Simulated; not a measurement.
# Se chain started as a dimerised line: period, moment and channels by functional, part 3 of 4

Wanted: the relaxed geometry and the open channels of the Se chain started as a dimerised line, by several methods.

DFT PBE, plane waves, PAW; relaxation of a chain's period (the session's first sound run).

So far, conductance of the lead as this run defines it (G₀): step 3 (bands of the perfect wire, level PBE, functional PBE) 2.00; step 5 (LDA, another cell) 2.00.

### Step 6. The relaxed wire

This step: DFT PBEsol, plane waves, PAW; relaxation of a chain's period.

The relaxation is repeated under another functional. PBEsol weakens PBE's gradient terms and usually lands between LDA and PBE.

input.yaml

```yaml
crystal:
  lattice:
    - [7.5, 0.0, 0.0]
    - [0.0, 7.5, 0.0]
    - [0.0, 0.0, 4.56]
  atoms:
    - { symbol: Se, position: [0.5, 0.5, 0.0], spin: 0.3 }
    - { symbol: Se, position: [0.5, 0.5, 0.45], spin: 0.3 }
magnetization:
  spin_polarized: true
kpoints:
  mp_grid: { grid: [1, 1, 18] }
scf:
  occupations: { method: fermi_dirac, width: 0.05 }
hamiltonian:
  xc: pbesol
relax:
  cell: { fix: [a, b, alpha, beta, gamma] }
  max_steps: 60
```

On the command line:

```
> dft run input.yaml --threads 4 --pin off --max-ram 8192MiB --backend cpu --events-out ev --progress --plain --runs-dir out
```

Numbers of over 12 decimals in the logs are rounded to 6 here.

The log of the run:

```text
[...]
Crystal: 2 atoms, lattice volume = 256.500 Å³
Basis set: ecut = 420 eV, 5039 PW (Γ), exchange–correlation on 108×108×64 points (8 copies of the dense FFT grid, shifted against one another)
Bands: 21, of which v1, the nominal top of the filled ones, is band 16 counted from 1 (15 counted from 0)
Symmetry: 16 space group operations
[...]
0.000000       0.078848       0.000000
        0.000000       0.000000       0.006863
  P = ⅓ Tr σ = 0.0549 GPa (0.549 kbar)
--- Relaxed structure (5 steps of the walk, 5 accepted, 1 SCFs on fresh bases) ---
[...]
cell:  # Å, volume = 270.0612 Å³
    - [7.5, 0.0, 0.0]
    - [0.0, 7.5, 0.0]
    - [0.0, 0.0, 4.801089]
  atoms:
    - { symbol: Se, position: [0.5, 0.5, -0.00737568] }
    - { symbol: Se, position: [0.5, 0.5, 0.457376] }
[key lines of the parts left out:]
SCF converged after 14 iterations
Magnetization: -0.0000 μB (16.0000 up, 16.0000 down)
Free energy (F): -10847.066085 eV
Fermi energy:    -3.029729 eV
```

It took 12 s on 4 threads of Arm Neoverse V2, shared host; peak memory 0.57 GiB; 43 s of CPU time.

The steps of the relaxation:

| step | energy less that of the first step (eV) | largest force component (eV/Å) | pressure (GPa) | volume (Å³) |
| --- | --- | --- | --- | --- |
| 1 | 0.0000 | 3.5051 | 2.52 | 256.50 |
| 2 | -0.3801 | 0.2234 | 0.03 | 269.02 |
| 3 | -0.3819 | 0.1388 | 0.05 | 269.20 |
| 4 | -0.3833 | 0.0244 | 0.07 | 269.94 |
| 5 | -0.3833 | 0.0004 | 0.06 | 270.06 |
| 6* | -0.3835 | 0.0003 | 0.05 | 270.06 |

Relaxation steps marked * repeat the geometry before them on a plane-wave basis chosen anew for their cell, so energy and pressure can jump there.

The run keeps the 16 symmetry operations that it works with, so distortions that break them were not tested.

| cell as run | before | after | change |
| --- | --- | --- | --- |
| c (Å) | 4.560 | 4.801 | +5.3 % |

The atoms that moved most (Å, along periodic axes as changes of fractional coordinates times the final cell, across vacuum about the mean position):

| atom | dx | dy | dz | length |
| --- | --- | --- | --- | --- |
| Se1 | 0.000 | 0.000 | -0.035 | 0.035 |
| Se2 | 0.000 | 0.000 | 0.035 | 0.035 |

Final coordinates:

```
Se
1.0
     7.50000    0.00000    0.00000
     0.00000    7.50000    0.00000
     0.00000    0.00000    4.80109
Se
2
Cartesian
  3.7500 3.7500 -0.0354
  3.7500 3.7500 2.1959
```

The cell's length comes to 4.801 Å, -1.5 % against the first run, with no moment.

The cell grew by 5.3 % in its periodic edges. First to last step the energy falls by 0.384 eV, across changes of basis; the largest move, 0.035 Å, is that of Se1 and 1 other atom alike.

### Step 7. Bands of the perfect wire, level PBEsol, functional PBEsol

This step: DFT PBEsol, plane waves, PAW; channels and complex bands of a perfect chain.

The channels are counted again under PBEsol, at the period that it gave.

input.yaml

```yaml
crystal:
  lattice:
    - [7.5, 0.0, 0.0]
    - [0.0, 7.5, 0.0]
    - [0.0, 0.0, 4.8010886081]
  atoms:
    - { symbol: Se, position: [0.5, 0.5, 0.992624325] }
    - { symbol: Se, position: [0.5, 0.5, 0.457375675] }
kpoints:
  mp_grid: { grid: [1, 1, 17] }
  band_path: { path: ["Γ", Z], npoints: 60 }
scf:
  occupations: { method: fermi_dirac, width: 0.05 }
hamiltonian:
  xc: pbesol
output:
  transmission:
    e_range: [-2, 2]
    de: 0.035
    kmesh: [1, 1]
    reduced_basis: true
    leads: [[0, 0]]
  dos: { projected: true, e_range: [-6, 4] }
```

The log of the run:

```text
[...]
Crystal: 2 atoms, lattice volume = 270.061 Å³
Basis set: ecut = 420 eV, 5265 PW (Γ)
Bands: 20, of which v1, the nominal top of the filled ones, is band 16 counted from 1 (15 counted from 0)
Symmetry: 16 space group operations
[...]
k-points: 9 of 17
[...]
k-point 8: bands = [... 12 lower, -5.1614, -5.1614, -4.0883, -4.0883, -3.9184, -1.6036, 2.4160, 2.8217]
--- Transmission ---
  basis      : 497 plane waves across, 6 finite elements along
  points     : 1, standing for a mesh of 1 x 1
[...]
crystal 0  : Se2, at the sites [0, 0], period 4.8011 Å: whole cells are its period
[...]
filled         : 29.7 meV over the level at which it is neutral
    channels       : 2.000000e0 a spin
[...]
[key lines of the parts left out:]
SCF converged after 6 iterations
Free energy (F): -10847.063687 eV
Fermi energy:    -2.998262 eV
```

Elapsed: 11 s, on 4 threads; peak memory 0.51 GiB; 39 s of CPU time.

At the computed energy nearest the Fermi level there are 2 channels a spin, and the thermal average gives 2.00 G₀.

### Step 8. Relaxation of atoms and period

This step: DFT RPBE, plane waves, PAW; relaxation of a chain's period.

The relaxation is repeated under another functional. RPBE strengthens the exchange enhancement and tends to longer, weaker bonds than PBE.

input.yaml

```yaml
crystal:
  lattice:
    - [7.5, 0.0, 0.0]
    - [0.0, 7.5, 0.0]
    - [0.0, 0.0, 4.56]
  atoms:
    - { symbol: Se, position: [0.5, 0.5, 0.0], spin: 0.3 }
    - { symbol: Se, position: [0.5, 0.5, 0.45], spin: 0.3 }
magnetization:
  spin_polarized: true
kpoints:
  mp_grid: { grid: [1, 1, 18] }
scf:
  occupations: { method: fermi_dirac, width: 0.05 }
hamiltonian:
  xc: rpbe
relax:
  cell: { fix: [a, b, alpha, beta, gamma] }
  max_steps: 60
```

The log of the run:

```text
[...]
Crystal: 2 atoms, lattice volume = 256.500 Å³
Basis set: ecut = 420 eV, 5039 PW (Γ), exchange–correlation on 108×108×64 points (8 copies of the dense FFT grid, shifted against one another)
Bands: 21, of which v1, the nominal top of the filled ones, is band 16 counted from 1 (15 counted from 0)
Symmetry: 16 space group operations
[...]
0.000000       0.000000      -0.045561
  P = ⅓ Tr σ = 0.0427 GPa (0.427 kbar)
--- Relaxed structure (6 steps of the walk, 6 accepted, 1 SCFs on fresh bases) ---
[...]
cell:  # Å, volume = 277.6298 Å³
    - [7.5, 0.0, 0.0]
    - [0.0, 7.5, 0.0]
    - [0.0, 0.0, 4.935640]
  atoms:
    - { symbol: Se, position: [0.500000, 0.500000, -0.00186145] }
    - { symbol: Se, position: [0.500000, 0.500000, 0.451861] }
[key lines of the parts left out:]
SCF converged after 16 iterations
Magnetization: 0.0000 μB (16.0000 up, 16.0000 down)
Free energy (F): -10949.425768 eV
Fermi energy:    -3.032711 eV
```

Wall time 14 s (4 threads); peak memory 0.57 GiB.

Step by step:

| step | energy less that of the first step (eV) | largest force component (eV/Å) | pressure (GPa) | volume (Å³) |
| --- | --- | --- | --- | --- |
| 1 | 0.0000 | 3.7269 | 3.02 | 256.50 |
| 2 | -0.5018 | 0.2216 | 0.43 | 269.06 |
| 3 | -0.5211 | 0.2501 | 0.21 | 272.00 |
| 4 | -0.5343 | 0.1508 | 0.06 | 275.67 |
| 5 | -0.5354 | 0.1136 | 0.15 | 276.35 |
| 6 | -0.5362 | 0.0011 | 0.04 | 277.63 |
| 7* | -0.5364 | 0.0019 | 0.04 | 277.63 |

Relaxation steps marked * repeat the geometry before them on a plane-wave basis chosen anew for their cell, so energy and pressure can jump there.

The run keeps the 16 symmetry operations that it works with, so distortions that break them were not tested.

| cell as run | before | after | change |
| --- | --- | --- | --- |
| c (Å) | 4.560 | 4.936 | +8.2 % |

The relaxed structure:

```cif
data_structure
_symmetry_space_group_name_H-M 'P 1'
_symmetry_Int_Tables_number 1
_cell_length_a 7.5000
_cell_length_b 7.5000
_cell_length_c 4.9356
_cell_angle_alpha 90.000
_cell_angle_beta 90.000
_cell_angle_gamma 90.000
_cell_volume 277.63
loop_
_atom_site_label
_atom_site_type_symbol
_atom_site_fract_x
_atom_site_fract_y
_atom_site_fract_z
_atom_site_occupancy
Se1 Se 0.50000 0.50000 0.99814 1
Se2 Se 0.50000 0.50000 0.45186 1
```

The cell's length comes to 4.936 Å, +1.2 % against the first run, with no moment.

The cell grew by 8.2 % in its periodic edges. From the first step to the last the energy fell by 0.536 eV, across changes of basis, and the largest move was 0.009 Å (Se1 and 1 other atom alike).

### Step 9. Bands of the perfect wire, level RPBE, functional RPBE

This step: DFT RPBE, plane waves, PAW; channels and complex bands of a perfect chain.

The channels are counted again under RPBE, at the period that it gave.

input.yaml

```yaml
crystal:
  lattice:
    - [7.5, 0.0, 0.0]
    - [0.0, 7.5, 0.0]
    - [0.0, 0.0, 4.935640122]
  atoms:
    - { symbol: Se, position: [0.5, 0.5, 0.998138554] }
    - { symbol: Se, position: [0.5, 0.5, 0.451861446] }
kpoints:
  mp_grid: { grid: [1, 1, 17] }
  band_path: { path: ["Γ", Z], npoints: 60 }
scf:
  occupations: { method: fermi_dirac, width: 0.05 }
hamiltonian:
  xc: rpbe
output:
  transmission:
    e_range: [-2, 2]
    de: 0.035
    kmesh: [1, 1]
    reduced_basis: true
    leads: [[0, 0]]
  dos: { projected: true, e_range: [-6, 4] }
```

The log of the run:

```text
[...]
Crystal: 2 atoms, lattice volume = 277.630 Å³
Basis set: ecut = 420 eV, 5417 PW (Γ)
Bands: 20, of which v1, the nominal top of the filled ones, is band 16 counted from 1 (15 counted from 0)
Symmetry: 16 space group operations
[...]
k-points: 9 of 17
[...]
k-point 8: bands = [... 12 lower, -5.1777, -5.1777, -4.3636, -3.8842, -3.8842, -1.5307, 2.1630, 2.5624]
--- Transmission ---
  basis      : 497 plane waves across, 7 finite elements along
  points     : 1, standing for a mesh of 1 x 1
[...]
crystal 0  : Se2, at the sites [0, 0], period 4.9356 Å: whole cells are its period
[...]
filled         : 17.7 meV over the level at which it is neutral
    channels       : 2.000000e0 a spin
[...]
[key lines of the parts left out:]
SCF converged after 6 iterations
Free energy (F): -10949.424433 eV
Fermi energy:    -3.013870 eV
```

Run time: 12 s. Hardware: 4 threads; peak memory 0.52 GiB.

At the computed energy nearest the Fermi level there are 2 channels a spin, and the thermal average gives 2.00 G₀.

### Step 10. Comparing the runs

Times are for 4 threads of Arm Neoverse V2, shared host. The series side by side:

| no. | level | conductance of the lead as this run defines it (G₀) | time | memory (GiB) |
| --- | --- | --- | --- | --- |
| 1 | PBE | 2.000 | 11 s | 0.51 |
| 2 | LDA | 2.000 | 11 s | 0.5 |
| 3 | PBEsol | 2.000 | 11 s | 0.51 |
| 4 | RPBE | 2.000 | 12 s | 0.52 |

The runs together. The open channels of the lead by energy, zero at the Fermi level:

| energy (eV) | PBE | LDA | PBEsol | RPBE |
| --- | --- | --- | --- | --- |
| -2.0000 | 1 | 1 | 1 | 1 |
| -1.7550 | 1 | 1 | 1 | 1 |
| -1.5100 | 1 | 1 | 1 | 1 |
| -1.2650 | 1 | 1 | 1 | 0 |
| -0.9850 | 2 | 3 | 3 | 0 |
| -0.7400 | 2 | 3 | 2 | 2 |
| -0.4950 | 2 | 2 | 2 | 2 |
| -0.2500 | 2 | 2 | 2 | 2 |
| -0.0050 | 2 | 2 | 2 | 2 |
| 0.2400 | 2 | 2 | 2 | 2 |
| 0.4850 | 2 | 2 | 2 | 2 |
| 0.7650 | 2 | 2 | 2 | 0 |
| 1.0100 | 0 | 0 | 0 | 0 |
| 1.2550 | 0 | 1 | 0 | 0 |
| 1.5000 | 1 | 1 | 1 | 1 |
| 1.7450 | 1 | 1 | 1 | 1 |

### Step 11. Relaxation of atoms and period, cutoff 270 eV

This step: DFT PBE, plane waves, PAW (JTH); relaxation of a chain's period.

The same functional on other atomic datasets tests how far the result hangs on the treatment of the cores. Against the first PBE run of this kind, the cutoff is 270 eV against 420.

input.yaml

```yaml
crystal:
  lattice:
    - [7.5, 0.0, 0.0]
    - [0.0, 7.5, 0.0]
    - [0.0, 0.0, 4.56]
  atoms:
    - { symbol: Se, position: [0.5, 0.5, 0.0], spin: 0.3 }
    - { symbol: Se, position: [0.5, 0.5, 0.45], spin: 0.3 }
magnetization:
  spin_polarized: true
kpoints:
  mp_grid: { grid: [1, 1, 18] }
scf:
  occupations: { method: fermi_dirac, width: 0.05 }
hamiltonian:
  xc: pbe
  pseudopotentials: { kind: paw, source: jth }
relax:
  cell: { fix: [a, b, alpha, beta, gamma] }
  max_steps: 60
```

The log of the run:

```text
[...]
0.000000       0.082802       0.000000
        0.000000       0.000000       0.007501
  P = ⅓ Tr σ = 0.0577 GPa (0.577 kbar)
--- Relaxed structure (6 steps of the walk, 6 accepted, 1 SCFs on fresh bases) ---
[...]
cell:  # Å, volume = 274.0387 Å³
    - [7.5, 0.0, 0.0]
    - [0.0, 7.5, 0.0]
    - [0.0, 0.0, 4.871798]
  atoms:
    - { symbol: Se, position: [0.5, 0.5, -0.00482651] }
    - { symbol: Se, position: [0.5, 0.5, 0.454827] }
[key lines of the parts left out:]
SCF converged after 6 iterations
Magnetization: -0.0000 μB (6.0000 up, 6.0000 down)
Free energy (F): -5150.617074 eV
Fermi energy:    -3.477198 eV
```

Run time: 5 s. Hardware: 4 threads; peak memory 0.38 GiB; 18 s of CPU time.

The cell's length comes to 4.872 Å, -0.1 % against the first run, with no moment.

### Step 12. Relaxation of atoms and period

This step: DFT PBE, plane waves, PAW; relaxation of a chain's period.

No moment formed, so a run without spin should agree; this checks it and saves time.

input.yaml, the sections that differ from step 11:

```yaml
crystal:
  lattice:
    - [7.5, 0.0, 0.0]
    - [0.0, 7.5, 0.0]
    - [0.0, 0.0, 4.56]
  atoms:
    - { symbol: Se, position: [0.5, 0.5, 0.0] }
    - { symbol: Se, position: [0.5, 0.5, 0.45] }
hamiltonian:
  xc: pbe
# kpoints, scf, relax: as in step 11
# magnetization: removed
```

The log of the run:

```text
[...]
Crystal: 2 atoms, lattice volume = 256.500 Å³
Basis set: ecut = 420 eV, 5039 PW (Γ), exchange–correlation on 108×108×64 points (8 copies of the dense FFT grid, shifted against one another)
Bands: 20, of which v1, the nominal top of the filled ones, is band 16 counted from 1 (15 counted from 0)
Symmetry: 16 space group operations
[...]
k-points: 10 of 18
[...]
0.082978       0.000000       0.000000
        0.000000       0.082978       0.000000
        0.000000       0.000000      -0.011026
  P = ⅓ Tr σ = 0.0516 GPa (0.516 kbar)
--- Relaxed structure (6 steps of the walk, 6 accepted, 1 SCFs on fresh bases) ---
[...]
cell:  # Å, volume = 274.2808 Å³
    - [7.5, 0.0, 0.0]
    - [0.0, 7.5, 0.0]
    - [0.0, 0.0, 4.876103]
  atoms:
    - { symbol: Se, position: [0.5, 0.5, -0.00443696] }
    - { symbol: Se, position: [0.5, 0.5, 0.454437] }
[key lines of the parts left out:]
SCF converged after 9 iterations
Free energy (F): -10937.073729 eV
Fermi energy:    -3.053977 eV
```

Elapsed: 4.6 s, on 4 threads; peak memory 0.51 GiB.

The cell's length comes to 4.876 Å, +0.0 % against the first run, with spin left out.

### Step 13. Comparing the runs

Times are for 4 threads of Arm Neoverse V2, shared host. The series side by side:

| no. | level | cell length along the wire (Å) | time | memory (GiB) |
| --- | --- | --- | --- | --- |
| 1 | PBE | 4.876 | 14 s | 0.57 |
| 2 | LDA | 4.766 | 10 s | 0.52 |
| 3 | PBEsol | 4.801 | 12 s | 0.57 |
| 4 | RPBE | 4.936 | 14 s | 0.57 |
| 5 | PBE, JTH files | 4.872 | 5 s | 0.38 |
| 6 | PBE, no spin | 4.876 | 4.6 s | 0.51 |

(Continued in part 4 of 4.)

[Logs are printed without paths, hosts, clocks, repeated set-up lines and the standing remarks that a program may print on its own settings, such as how far it seeks lower states.]

[Hosts, paths, dates, database ids (printed as entryN), source tags and the programs' standing remarks are cut or masked in the printed files.]
